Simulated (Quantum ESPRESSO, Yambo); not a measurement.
# SnS2 (1T monolayer): G0W0 with and without spin-orbit coupling, part 2 of 2

Aim: spinor G0W0 for SnS2 (1T monolayer) beside the scalar-relativistic result.

Quantum ESPRESSO 7.5 and Yambo 5.3.0; PBE and many-body steps on it, plane waves. Known limits of the many-body steps: not at the basis limit; exchange with frozen shells missing; no spin-orbit coupling in some runs.

So far. Step 4 (Scalar-relativistic): The gap on the mesh goes from 1.56 eV to 2.87 eV, a correction of +1.31 eV. Step 5 (Empty states on the mesh, 6×6×1 mesh, 218 bands): On this mesh the gap is 1.560 eV.

### Step 6. Conversion and set-up

This step: Yambo 5.3.0; conversion and set-up on PBE with spin-orbit coupling, plane waves, norm-conserving pseudopotentials.

The run is started by

```
> (cd o/x.save; p2y > p2y.log; mv SAVE ../..); yambo > setup.log
```

The program printed:

```text
 Yambo, version 5.3.0

 [02] CORE Variables Setup
 =========================

  [02.01] Unit cells
  ==================

  Cell kind             :  HCP
  Atoms in the cell     :  Sn  S
  number of Sn atoms    :  1
  number of S  atoms    :  2

  List of atomic masses
  Mass of Sn    :  118.7100
  Mass of S     :  32.06000

  List of atomic coordinates    : [cc]
  Sn1       :   0.00000   0.00000  14.17295  order 1
  S1       : -0.16110E-09   4.0423       16.970      order 2
  S2       :   3.50073   2.02115  11.37565  order 3

[...]
BZ  Q-points                                      :   36

 K/Q-points units:
 rlu = crystal or reduced units; cc = cartesian coordinates; iku = interal k-units

 Q [1]          [rlu]:  0.000000  0.000000  0.000000
 Q [2]          [rlu]: -0.21031E-16  0.16667       0.0000
 Q [3]          [rlu]: -0.42063E-16  0.33333       0.0000
 Q [4]          [rlu]:  0.63094E-16 -0.50000       0.0000
 Q [5]          [rlu]:  0.166667  0.166667  0.000000
 Q [6]          [rlu]:  0.166667  0.333333  0.000000
 Q [7]          [rlu]:  0.333333  0.333333  0.000000

  [03.01] X indexes
  =================

   [03.01.01] Sigma indexes
   ========================

 [06] Game Over & Game summary
```

### Step 7. With spin-orbit coupling

This step: G0W0 on PBE with spin-orbit coupling, plane waves, norm-conserving pseudopotentials.

Input file gw3.in:

```
HF_and_locXC
gw0
dyson
ppa
em1d
rim_cut
rim_w
RandQpts= 3000000
RandGvec= 100 RL
CUTGeo= "slab z"
RandGvecW= 9 RL
EXXRLvcs= 64 Ry
VXCRLvcs= 256 Ry
Chimod= "HARTREE"
% BndsRnXp
 1 | 218 |
%
NGsBlkXp= 9.5 Ry
% LongDrXp
 1 | 1 | 0 |
%
% GbndRnge
 1 | 218 |
%
DysSolver= "n"
ExtendOut
PPAPntXp= 27.21138 eV
% QPkrange
 2 | 2 | 23 | 30 |
 4 | 4 | 23 | 30 |
 1 | 1 | 23 | 30 |
%
```

The run is started by

```
> OMP_NUM_THREADS=1 mpirun -n 4 yambo -F gw3.in -J gw3 -C gw3 > gw3.log
```

The program printed:

```text
 Yambo, version 5.3.0

 [02] CORE Variables Setup
 =========================

  [... cell, symmetries and grids as in the set-up ...]

  [02.05] Energies & Occupations
  ==============================

  [X] === General ===
  [X] Electronic Temperature                        :  0.000000  0.000000 [eV K]
  [X] Bosonic    Temperature                        :  0.000000  0.000000 [eV K]
  [X] Finite Temperature mode                       : no
  [X] El. density                                   :  0.14580E+24 [cm-3]
  [X] Fermi Level                                   : -1.761697 [eV]

  [X] === Gaps and Widths ===
  [X] Conduction Band Min                           :  1.559710 [eV]
  [X] Valence Band Max                              :  0.000000 [eV]
  [X] Filled Bands                                  :  26
  [X] Empty Bands                                   :   27  218
  [X] Direct Gap                                    :  1.794933 [eV]
  [X] Direct Gap localized at k                     :   4
  [X] Indirect Gap                                  :  1.559710 [eV]
  [X] Indirect Gap between kpts                     :   2   4
  [X] Last valence band width                       :  0.557749 [eV]
  [X] 1st conduction band width                     :  1.272470 [eV]

 [03] Transferred momenta grid and indexing
 ==========================================

 IBZ Q-points                                      :   7
 BZ  Q-points                                      :   36

 K/Q-points units:
 rlu = crystal or reduced units; cc = cartesian coordinates; iku = interal k-units

 Q [1]          [rlu]:  0.000000  0.000000  0.000000
 Q [2]          [rlu]: -0.21031E-16  0.16667       0.0000
 Q [3]          [rlu]: -0.42063E-16  0.33333       0.0000
[...]
RL volume               :  0.206130 [a.u.]
  Integrated volume       :  0.206123 [a.u.]

  [09.03] RIM integrals
  =====================

  Comparison between head Wc = W - v averages: < Wc > [au] RIM-W/RIM

   < -Wc [Q = 1] > 0.288086E-1 0.271610E-4 * < -Wc [Q = 2] > 0.005052 0.004874
   < -Wc [Q = 3] > 0.960658E-3 0.942967E-3 * < -Wc [Q = 4] > 0.332182E-3 0.328547E-3
   < -Wc [Q = 5] > 0.001389 0.001361 * < -Wc [Q = 6] > 0.470931E-3 0.466177E-3
   < -Wc [Q = 7] > 0.229422E-3 0.228232E-3

  Comparison between head Wc = W - v averages: < Wc > [au] RIM-W/RIM

   < -Wc [G = 1,G`=0] > 0.288086E-1 0.271610E-4 * < -Wc [G = 2,G`=0] >-0.001887 0.000000
   < -Wc [G = 3,G`=0] >-0.001887 0.000000 * < -Wc [G = 4,G`=0] > 0.747675E-5  0.00000
   < -Wc [G = 5,G`=0] > 0.746003E-5  0.00000 * < -Wc [G = 6,G`=0] > 0.136017E-3  0.00000
   < -Wc [G = 7,G`=0] > 0.136036E-3  0.00000 * < -Wc [G = 8,G`=0] >-0.290639E-4  0.00000
   < -Wc [G = 9,G`=0] >-0.290652E-4  0.00000

 [10] G0W0 (W PPA)
 =================

 [  GW  ] Bands range     :    1  218
 [GW/PPA] G damping       :  0.100000 [eV]

 QP @ state[ 1 ] K range:  1  2
 QP @ state[ 1 ] b range:  23  30
 QP @ state[ 2 ] K range:   4   4
 QP @ state[ 2 ] b range:  23  30

  Sc/G bands                                       :    1  218
  Sc/G damping                                     :  0.100000 ev
  Sc bands terminator                              : no
  Sx RL components                                 :  10399

  QP @ state[ 1 ] K range                          :  1  2
  QP @ state[ 1 ] b range                          :  23  30
  QP @ state[ 2 ] K range                          :   4   4
  QP @ state[ 2 ] b range                          :  23  30
  GF energies kind                                 : Perdew, Burke & Ernzerhof(X)+Perdew, Burke & Ernzerhof(C)
  GF WF`s kind                                     : Perdew, Burke & Ernzerhof(X)+Perdew, Burke & Ernzerhof(C)
  Xs energies kind                                 : Perdew, Burke & Ernzerhof(X)+Perdew, Burke & Ernzerhof(C)
  Xs WF`s kind                                     : Perdew, Burke & Ernzerhof(X)+Perdew, Burke & Ernzerhof(C)

 [14] Game Over & Game summary
```

Numbers from this step:

```
G0W0 gap on the points computed              : 2.869 eV
starting gap on the mesh                     : 1.560 eV
k of the valence top                         : 0, 0.1667, 0
k of the conduction bottom                   : 0, -0.5, 0
least direct G0W0 gap on the computed points : 3.133 eV
Z at the valence top                         : 0.7547
Z at the conduction bottom                   : 0.7811
```

Against G0W0 in Yambo (6×6×1 mesh, 109 bands, screening to 129.3 eV, Godby-Needs plasmon pole), the gap moves by +0.003 eV.

### Step 8. The runs together

```tsv
run	mesh	bands	screening cutoff (eV)	DFT gap (eV)	gap on the mesh (eV)	direct (eV)
scalar-relativistic	6×6×1	109	129.3	1.555	2.866	3.129
with spin-orbit coupling	6×6×1	218	129.3	1.560	2.869	3.133
```

### Step 9. Outcome

| Property | Result |
| --- | --- |
| scalar-relativistic | 2.866 eV |
| with spin-orbit coupling | 2.869 eV |
| known limits | not at the basis limit; exchange with frozen shells missing; no spin-orbit coupling in some runs |

What this shows: With spin-orbit coupling: +0.003 eV against scalar-relativistic. Bands and cutoff are finite, so the gap is not at the basis limit. The miss can reach some tenths of an eV and take either sign; the mesh is an error of its own. In the G0W0 runs levels were corrected at 3 k points alone, so a gap called «on the mesh» is the least over those, and an edge elsewhere would be missed. The norm-conserving file of at least one element keeps a d shell over frozen s and p shells of the same row. Exchange with those shells is missing from the self-energy, an error of 0.3 to 0.9 eV in cases checked, whose sign depends on which edge lies on those atoms.

[Paths, hosts, dates, memory and timing lines, banners, echoed tables and standing remarks are left out of the program output.]

[Logs are printed without paths, hosts, clocks, repeated set-up lines and the standing remarks that a program may print on its own settings, such as how far it seeks lower states.]

[Runs of the session that timed out or met a known fault of the program may be left out.]

[Hosts, paths, dates, database ids (printed as entryN), source tags and the programs' standing remarks are cut or masked in the printed files.]
